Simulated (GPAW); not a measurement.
# Magnetic state of MnGe15 (Ge32 Mn2 d5p66) from several starts

Wanted: the moments of MnGe15 (Ge32 Mn2 d5p66) and the energy of each order that was tried.

Calculated with GPAW 26.7.0; PBE with U = 4 eV on Mn d; plane waves with GPAW's PAW setups, scalar-relativistic.

**1. Set-up**

It takes space group P-42m (No. 111, tetragonal). The conventional cell has a = 5.658 Å, b = 5.658 Å, c = 11.316 Å, α = 90.00°, β = 90.00°, γ = 90.00°. Nearest to Mn lie 4 Ge at 2.45 Å. Nearest to Ge lie 3 Ge at 2.45 Å and 1 Mn at 2.45 Å. Nearest to Ge lie 4 Ge at 2.45 Å. Ge has 4 Ge at 2.45 Å nearest. Nearest to Ge lie 4 Ge at 2.45 Å. substitutional dopants on the host's lattice, its constants typed without a cited source, atoms not relaxed. Farther neighbours are not listed.

The cell is a made-up one and need not be a known phase.

**2. Run 1 (ferro ++)**

The parallel start comes first: it fits the smallest cell, keeps the most symmetry and shows whether parallel moments form. A Hubbard U of customary size acts on the open shell; it was not fitted to this crystal.

The input, order1.py:

```python
import json
import numpy as np
from ase import Atoms
from ase.parallel import paropen, parprint
from gpaw import GPAW

atoms = Atoms(['Mn', 'Ge', 'Ge', 'Ge', 'Ge', 'Ge', 'Ge', 'Ge', 'Mn', 'Ge', 'Ge', 'Ge', 'Ge', 'Ge', 'Ge', 'Ge', 'Ge', 'Ge', 'Ge', 'Ge', 'Ge', 'Ge', 'Ge', 'Ge', 'Ge', 'Ge', 'Ge', 'Ge', 'Ge', 'Ge', 'Ge', 'Ge'],
    cell=[[11.316, 0.0, 0.0],
         [0.0, 11.316, 0.0],
         [0.0, 0.0, 5.658]],
    scaled_positions=[[0.0, 0.0, 0.0],
         [0.125, 0.125, 0.25],
         [0.0, 0.25, 0.5],
         [0.125, 0.375, 0.75],
         [0.25, 0.0, 0.5],
         [0.375, 0.125, 0.75],
         [0.25, 0.25, 0.0],
         [0.375, 0.375, 0.25],
         [0.0, 0.5, 0.0],
         [0.125, 0.625, 0.25],
         [0.0, 0.75, 0.5],
         [0.125, 0.875, 0.75],
         [0.25, 0.5, 0.5],
         [0.375, 0.625, 0.75],
         [0.25, 0.75, 0.0],
         [0.375, 0.875, 0.25],
         [0.5, 0.0, 0.0],
         [0.625, 0.125, 0.25],
         [0.5, 0.25, 0.5],
         [0.625, 0.375, 0.75],
         [0.75, 0.0, 0.5],
         [0.875, 0.125, 0.75],
         [0.75, 0.25, 0.0],
         [0.875, 0.375, 0.25],
         [0.5, 0.5, 0.0],
         [0.625, 0.625, 0.25],
         [0.5, 0.75, 0.5],
         [0.625, 0.875, 0.75],
         [0.75, 0.5, 0.5],
         [0.875, 0.625, 0.75],
         [0.75, 0.75, 0.0],
         [0.875, 0.875, 0.25]],
    pbc=True,
    magmoms=[4.5, 0.0, 0.0, 0.0, 0.0, 0.0, 0.0, 0.0, 4.5, 0.0, 0.0, 0.0, 0.0, 0.0, 0.0, 0.0, 0.0, 0.0, 0.0, 0.0, 0.0, 0.0, 0.0, 0.0, 0.0, 0.0, 0.0, 0.0, 0.0, 0.0, 0.0, 0.0])
atoms.calc = GPAW(mode={'name': 'pw', 'ecut': 450},
    xc='PBE',
    kpts={'size': (3, 3, 5), 'gamma': True},
    occupations={'name': 'fermi-dirac', 'width': 0.05},
    convergence={'density': 1e-05, 'energy': 1e-05},
    maxiter=200,
    mixer={'name': 'pulay', 'beta': 0.05, 'nmaxold': 6, 'weight': 50},
    setups={'Mn': ':d,4.0'},
    symmetry={'tolerance': 1e-4},
    txt='order1.txt')
e = atoms.get_potential_energy(force_consistent=True)
res = {'free_energy': e, 'energy_sigma0': atoms.get_potential_energy(), 'fermi_energy': atoms.calc.get_fermi_level()}
res['moments'] = atoms.get_magnetic_moments().tolist()
res['total'] = atoms.get_magnetic_moment()
parprint('site moments (muB):', np.round(res['moments'], 3))
parprint(f"total moment: {res['total']:.3f} muB")
parprint(f'free energy: {e:.6f} eV')
atoms.calc.write('order1.gpw')
with paropen('results.json', 'w') as f:
    json.dump(res, f)
```

Run with:

```sh
$ OMP_NUM_THREADS=1 mpirun -n 4 gpaw python order1.py > order1.log
```

Numbers of over 12 decimals in the logs are rounded to 6 here.

Log:

```text
site moments (muB): [ 4.132e+00 -6.100e-02 -6.000e-03 -6.100e-02 -2.000e-03 -7.000e-03
 -3.000e-03 -7.000e-03  4.132e+00 -6.100e-02 -6.000e-03 -6.100e-02
 -2.000e-03 -7.000e-03 -3.000e-03 -7.000e-03 -4.000e-03 -7.000e-03
 -0.000e+00 -7.000e-03 -2.000e-03 -6.100e-02 -3.000e-03 -6.100e-02
 -4.000e-03 -7.000e-03 -0.000e+00 -7.000e-03 -2.000e-03 -6.100e-02
 -3.000e-03 -6.100e-02]
total moment: 7.360 muB
free energy: -147.924598 eV

--- order1.txt ---
Input parameters:
  mode=PW(ecut=450),
  convergence={'density': 1e-05, 'energy': 1e-05},
  kpts=MonkhorstPack(size=(3, 3, 5), gamma=True),
  maxiter=200,
  mixer=Pulay(name='pulay', nmaxold=6, beta=0.05, weight=50, sigma=0.015, g_ss=None),
  occupations=Occupations(name='fermi-dirac', width=0.05),
  setups={'Mn': ':d,4.0'},
  symmetry=Symmetry(tolerance=0.0001),
  xc=XC(name='PBE')

Diagonalizing LCAO Hamiltonian
Converting LCAO to pw mode
        .---------------------------.
       /|                           |
      / |                           |
     /  |  Ge            Ge         |
    /   |       Ge            Ge    |
   /  Ge|           Ge              |
  /    Ge         Ge Ge         Ge  |
 *      .--Ge------------Ge---------.
 |     / Ge Ge         Ge Ge       /
 | Ge /      Ge  Ge        Ge     /
 |   Mn Ge    Ge   Ge Ge    Ge   /
 |  /Ge            Ge           /
 | /      Ge            Ge     /
 |/                           /
 Mn------------Ge------------*

Atoms  # Å, Bohr magnetons
|    | symbol |        x |        y |        z |    initial magnetic moments |
|----|--------|----------|----------|----------|-----------------------------|
|  0 |     Mn | 0.000000 | 0.000000 | 0.000000 | ( 0.0000,  0.0000,  4.5000) |
|  1 |     Ge | 1.414500 | 1.414500 | 1.414500 | ( 0.0000,  0.0000,  0.0000) |
|  2 |     Ge | 0.000000 | 2.829000 | 2.829000 | ( 0.0000,  0.0000,  0.0000) |
|  3 |     Ge | 1.414500 | 4.243500 | 4.243500 | ( 0.0000,  0.0000,  0.0000) |
|  4 |     Ge | 2.829000 | 0.000000 | 2.829000 | ( 0.0000,  0.0000,  0.0000) |
|  5 |     Ge | 4.243500 | 1.414500 | 4.243500 | ( 0.0000,  0.0000,  0.0000) |
|  6 |     Ge | 2.829000 | 2.829000 | 0.000000 | ( 0.0000,  0.0000,  0.0000) |
|  7 |     Ge | 4.243500 | 4.243500 | 1.414500 | ( 0.0000,  0.0000,  0.0000) |
|  8 |     Mn | 0.000000 | 5.658000 | 0.000000 | ( 0.0000,  0.0000,  4.5000) |
|  9 |     Ge | 1.414500 | 7.072500 | 1.414500 | ( 0.0000,  0.0000,  0.0000) |
| 10 |     Ge | 0.000000 | 8.487000 | 2.829000 | ( 0.0000,  0.0000,  0.0000) |
| 11 |     Ge | 1.414500 | 9.901500 | 4.243500 | ( 0.0000,  0.0000,  0.0000) |
| 12 |     Ge | 2.829000 | 5.658000 | 2.829000 | ( 0.0000,  0.0000,  0.0000) |
| 13 |     Ge | 4.243500 | 7.072500 | 4.243500 | ( 0.0000,  0.0000,  0.0000) |
| 14 |     Ge | 2.829000 | 8.487000 | 0.000000 | ( 0.0000,  0.0000,  0.0000) |
| 15 |     Ge | 4.243500 | 9.901500 | 1.414500 | ( 0.0000,  0.0000,  0.0000) |
| 16 |     Ge | 5.658000 | 0.000000 | 0.000000 | ( 0.0000,  0.0000,  0.0000) |
| 17 |     Ge | 7.072500 | 1.414500 | 1.414500 | ( 0.0000,  0.0000,  0.0000) |
[...]
| 22 |     Ge | 8.487000 | 2.829000 | 0.000000 | ( 0.0000,  0.0000,  0.0000) |
| 23 |     Ge | 9.901500 | 4.243500 | 1.414500 | ( 0.0000,  0.0000,  0.0000) |
| 24 |     Ge | 5.658000 | 5.658000 | 0.000000 | ( 0.0000,  0.0000,  0.0000) |
| 25 |     Ge | 7.072500 | 7.072500 | 1.414500 | ( 0.0000,  0.0000,  0.0000) |
| 26 |     Ge | 5.658000 | 8.487000 | 2.829000 | ( 0.0000,  0.0000,  0.0000) |
| 27 |     Ge | 7.072500 | 9.901500 | 4.243500 | ( 0.0000,  0.0000,  0.0000) |
| 28 |     Ge | 8.487000 | 5.658000 | 2.829000 | ( 0.0000,  0.0000,  0.0000) |
| 29 |     Ge | 9.901500 | 7.072500 | 4.243500 | ( 0.0000,  0.0000,  0.0000) |
| 30 |     Ge | 8.487000 | 8.487000 | 0.000000 | ( 0.0000,  0.0000,  0.0000) |
| 31 |     Ge | 9.901500 | 9.901500 | 1.414500 | ( 0.0000,  0.0000,  0.0000) |

Unit cell  # Å
| periodic |         x |         y |        z |   lengths |    angles |
|----------|-----------|-----------|----------|-----------|-----------|
|      yes | 11.316000 |  0.000000 | 0.000000 | 11.316000 | 90.000000 |
|      yes |  0.000000 | 11.316000 | 0.000000 | 11.316000 | 90.000000 |
|      yes |  0.000000 |  0.000000 | 5.658000 |  5.658000 | 90.000000 |

Number of symmetries: 4

BZ-sampling:
  Number of BZ points: 45
  Number of IBZ points: 12

  Monkhorst-Pack size: [3, 3, 5]
  Monkhorst-Pack shift: [0, 0, 0]

K-points  # in reciprocal-cell coordinates
|     |                                coordinates |     weight |
|-----|--------------------------------------------|------------|
|   0 | (  0.00000000,   0.00000000,   0.00000000) | 0.02222222 |
|   1 | (  0.00000000,   0.00000000,   0.20000000) | 0.04444444 |
|   2 | (  0.00000000,   0.00000000,   0.40000000) | 0.04444444 |
|   3 | (  0.00000000,   0.33333333,   0.00000000) | 0.04444444 |
|   4 | (  0.00000000,   0.33333333,   0.20000000) | 0.08888889 |
|   5 | (  0.00000000,   0.33333333,   0.40000000) | 0.08888889 |
|   6 | (  0.33333333,   0.00000000,   0.00000000) | 0.04444444 |
|   7 | (  0.33333333,   0.00000000,   0.20000000) | 0.08888889 |
|   8 | (  0.33333333,   0.00000000,   0.40000000) | 0.08888889 |
|   9 | (  0.33333333,   0.33333333,   0.00000000) | 0.08888889 |
| ... |                                            |            |
|  11 | (  0.33333333,   0.33333333,   0.40000000) | 0.17777778 |

Plane wave coefficients: 15740
Cutoff: 450.000000 eV

Spin-components: 2 (collinear spins)
Bands:           100
Projectors:      162
Spin-degeneracy: 1
Datatype:        complex128

Parallelization:
  kpt:    4
  domain: 1
  band:   1

Density:
  Valence electrons: 150.0
  Components: 2
  Grid points: [56 56 28]
  Charge: 0.0  # |e|

Potential:
  Grid points: [56 56 28]

species:
  Mn:
    name:    Manganese
    Z:       25.0
    valence: 15
    core:    10
    charge:  0.0  # [|e|]
    Hubbard: {U: 4.0,  # eV
              l: 2,
              scale: True}
    compensation charges:
      type: gauss
      rc: 0.38  # [Å]
      lmax: 2
    cutoffs:
      filter: 2.14  # [Å]
      core: 0.86  # [Å]
    projectors
    | kind |    occ | energy [eV] | rcut [Å] |
    |------|--------|-------------|----------|
    |   3s |  2.000 |     -85.859 |    1.275 |
    |   4s |  2.000 |      -5.106 |    1.275 |
    |   3p |  6.000 |     -54.597 |    1.281 |
    |   4p |  0.000 |      -1.371 |    1.281 |
    |   3d |  5.000 |      -6.771 |    1.138 |
    |    d |        |      20.441 |    1.138 |

    Using partial waves for Mn as LCAO basis

  Ge:
    name:    Germanium
    Z:       32.0
    valence: 4
    core:    28
    charge:  0.0  # [|e|]
    compensation charges:
      type: gauss
      rc: 0.32  # [Å]
      lmax: 2
    cutoffs:
      filter: 1.77  # [Å]
      core: 3.42  # [Å]
    projectors
    | kind |    occ | energy [eV] | rcut [Å] |
    |------|--------|-------------|----------|
    |   4s |  2.000 |     -11.726 |    1.005 |
    |   4p |  2.000 |      -3.896 |    1.005 |
    |    s |        |      15.485 |    1.005 |
    |    p |        |      23.315 |    1.005 |
    |    d |        |       0.000 |    1.005 |

    Using partial waves for Ge as LCAO basis

Reference energy: -1775957.311721  # eV

eigensolver:
  PPCG
  Converge bands: occupied
  niter=2

density mixing:
  Pulay-Mixer
  Linear mixing parameters: 0.05
  Old densities: 6
  Fourier metric: weight=50, sigma=0.015

occupation numbers:
  Fermi-Dirac:
    width: 0.0500  # eV

poisson solver:
  ecut: 3600.000000  # eV

xc functional:
  name: PBE with 2 nearest neighbor stencil

convergence criteria:
- Maximum integral of absolute [dens]ity change: 1e-05 electrons / valence electron
- Maximum [total energy] change in last 3 cyles: 1e-05 eV / valence electron
- Maximum integral of absolute [eigenst]ate change: 4e-08 eV^2 / valence electron
maximum number of iterations: 200

SCF iterations
|iter     |      energy | eigst |  dens |  magmom |
|---------|-------------|-------|-------|---------|
|iter:   1|       0s | -148.305645 | +0.06 |       |  +9.0194|
|iter:   2|      20s | -148.185059 | -1.48 | -0.94 |  +8.9562|
|iter:   3|      41s | -147.955046 | -2.02 | -0.97 |  +8.7931|
|iter:   4|      61s | -147.916179 | -1.71 | -1.04 |  +8.2406|
|iter:   5|      81s | -147.905380 | -2.80 | -1.42 |  +8.1533|
|iter:   6|     101s | -147.910464 | -1.91 | -1.52 |  +7.8107|
|iter:   7|     122s | -147.889878 | -3.11 | -2.01 |  +7.8198|
|iter:   8|     142s | -147.887145 | -2.97 | -2.05 |  +7.6585|
|iter:   9|     162s | -147.887043 | -4.05 | -2.39 |  +7.6130|
|iter:  10|     182s | -147.888729 | -4.53 | -2.57 |  +7.5436|
|iter:  11|     201s | -147.889358 | -5.17 | -2.77 |  +7.5132|
|iter:  12|     220s | -147.889484c| -6.15 | -2.90 |  +7.5056|
|iter:  13|     239s | -147.889718c| -6.11 | -2.93 |  +7.4900|
|iter:  14|     259s | -147.889943c| -6.18 | -2.96 |  +7.4754|
|iter:  15|     278s | -147.890325c| -5.68 | -3.02 |  +7.4465|
|iter:  16|     297s | -147.890670c| -5.48 | -3.18 |  +7.4112|
|iter:  17|     317s | -147.890695c| -6.76 | -3.41 |  +7.4082|
|iter:  18|     336s | -147.890904c| -5.66 | -3.44 |  +7.3749|
|iter:  19|     355s | -147.890923c| -6.71 | -3.86 |  +7.3710|
|iter:  20|     375s | -147.890942c| -7.30 | -3.93 |  +7.3665|
|iter:  21|     384s | -147.890949c| -7.74c| -4.08 |  +7.3649|
|iter:  22|     404s | -147.890949c| -7.84c| -4.14 |  +7.3652|
|iter:  23|     413s | -147.890956c| -7.92c| -4.27 |  +7.3633|
|iter:  24|     423s | -147.890970c| -7.42c| -4.39 |  +7.3598|
|iter:  25|     437s | -147.890966c| -7.68c| -4.61 |  +7.3609|
|iter:  26|     447s | -147.890967c| -8.46c| -4.76 |  +7.3607|
|iter:  27|     457s | -147.890968c| -8.75c| -4.84 |  +7.3604|
|iter:  28|     466s | -147.890968c| -8.84c| -4.94 |  +7.3603|
|iter:  29|     476s | -147.890968c| -9.17c| -4.99 |  +7.3603|
|iter:  30|     486s | -147.890969c| -9.17c| -5.01c|  +7.3602|

Converged in 30 steps
Energy contributions relative to reference atoms: (reference = -1775957.311721)

Energy contributions:
  Kinetic:         441.694128
  Coulomb:        -391.483894
  Zero:              0.334855
  External:          0.000000
  Xc:             -198.402429
  Entropy:          -0.067258
  Spinorbit:         0.000000
  ----------------------------
  Free energy:    -147.924598
  Extrapolated:   -147.890969

dipole moment: (-124.300657, -135.927788, -135.933059)  # |e|*Ang

Total magnetic moment: (0.000000, 0.000000, 7.360242)

Local magnetic moments
|        x |        y |         z |
|----------|----------|-----------|
| 0.000000 | 0.000000 |  4.131828 |  # Mn   0
| 0.000000 | 0.000000 | -0.061490 |  # Ge   1
| 0.000000 | 0.000000 | -0.006279 |  # Ge   2
| 0.000000 | 0.000000 | -0.061490 |  # Ge   3
| 0.000000 | 0.000000 | -0.002254 |  # Ge   4
| 0.000000 | 0.000000 | -0.006831 |  # Ge   5
| 0.000000 | 0.000000 | -0.003010 |  # Ge   6
| 0.000000 | 0.000000 | -0.006831 |  # Ge   7
| 0.000000 | 0.000000 |  4.131828 |  # Mn   8
| 0.000000 | 0.000000 | -0.061490 |  # Ge   9
| 0.000000 | 0.000000 | -0.006279 |  # Ge  10
| 0.000000 | 0.000000 | -0.061490 |  # Ge  11
| 0.000000 | 0.000000 | -0.002254 |  # Ge  12
| 0.000000 | 0.000000 | -0.006831 |  # Ge  13
| 0.000000 | 0.000000 | -0.003010 |  # Ge  14
| 0.000000 | 0.000000 | -0.006831 |  # Ge  15
[...]
| 0.000000 | 0.000000 | -0.003010 |  # Ge  22
| 0.000000 | 0.000000 | -0.061490 |  # Ge  23
| 0.000000 | 0.000000 | -0.004279 |  # Ge  24
| 0.000000 | 0.000000 | -0.006831 |  # Ge  25
| 0.000000 | 0.000000 | -0.000222 |  # Ge  26
| 0.000000 | 0.000000 | -0.006831 |  # Ge  27
| 0.000000 | 0.000000 | -0.002254 |  # Ge  28
| 0.000000 | 0.000000 | -0.061490 |  # Ge  29
| 0.000000 | 0.000000 | -0.003010 |  # Ge  30
| 0.000000 | 0.000000 | -0.061490 |  # Ge  31

Fermi level: 5.401
Eigenvalues  # (at kpt = [0.000, 0.000, 0.000])
| band index |      eig [eV] | occ [0-1] |      eig [eV] | occ [0-1] |
|------------|---------------|-----------|---------------|-----------|
|          0 |       -75.968 |     1.000 |       -71.347 |     1.000 |
|        ... |               |           |               |           |
|         66 |         3.649 |     1.000 |         4.384 |     1.000 |
|         67 |         3.903 |     1.000 |         4.720 |     1.000 |
|         68 |         3.907 |     1.000 |         5.091 |     0.998 |
|         69 |         3.907 |     1.000 |         5.581 |     0.026 |
|         70 |         3.919 |     1.000 |         5.647 |     0.007 |
|         71 |         4.046 |     1.000 |         5.648 |     0.007 |
|         72 |         4.370 |     1.000 |         6.200 |     0.000 |
|         73 |         4.467 |     1.000 |         6.239 |     0.000 |
|         74 |         4.564 |     1.000 |         6.278 |     0.000 |
|         75 |         4.564 |     1.000 |         6.643 |     0.000 |
|         76 |         4.725 |     1.000 |         6.747 |     0.000 |
|         77 |         5.264 |     0.939 |         6.812 |     0.000 |
|         78 |         5.652 |     0.007 |         6.884 |     0.000 |
|         79 |         6.251 |     0.000 |         6.885 |     0.000 |
|         80 |         6.441 |     0.000 |         6.913 |     0.000 |
|        ... |               |           |               |           |
|         99 |         8.710 |     0.000 |         9.036 |     0.000 |

No gap
No difference between direct/indirect transitions
```

Wall time 8.6 min (4 MPI ranks of Arm Neoverse V2, shared host); peak memory 2.4 GiB; 34 min of CPU time.

Spin moment in the augmentation sphere by element, in μB:

```
element  atoms   mean  spread (r.m.s.)  least  largest
     Mn      2   4.13             0.00   4.13     4.13
     Ge     30  -0.02             0.03  -0.06     0.00
```

The atoms farthest from the mean of their element:

| atom | x, y, z (Å) | spin moment in the augmentation sphere (μB) |
| --- | --- | --- |
| Ge2 | 1.41, 1.41, 1.41 | -0.06 |
| Ge4 | 1.41, 4.24, 4.24 | -0.06 |
| Ge12 | 1.41, 9.90, 4.24 | -0.06 |
| Ge10 | 1.41, 7.07, 1.41 | -0.06 |
| Ge32 | 9.90, 9.90, 1.41 | -0.06 |
| Ge30 | 9.90, 7.07, 4.24 | -0.06 |
| Ge22 | 9.90, 1.41, 4.24 | -0.06 |
| Ge24 | 9.90, 4.24, 1.41 | -0.06 |

This step gave:

* magnetization: 7.360 μB
* final state: ferromagnetic

After 30 cycles the largest moment stands at 4.13 μB.

(Continued in part 2 of 2.)

[Logs and program files are shortened in this print: banners, set-up blocks, solver, clock and traceback lines can be left out without a mark of their own.]

[Logs are printed without paths, hosts, clocks, repeated set-up lines and the standing remarks that a program may print on its own settings, such as how far it seeks lower states.]

[Hosts, paths, dates, database ids (printed as entryN), source tags and the programs' standing remarks are cut or masked in the printed files.]

[Where a cell is said to come from a database of computed structures, the database is the Materials Project.]
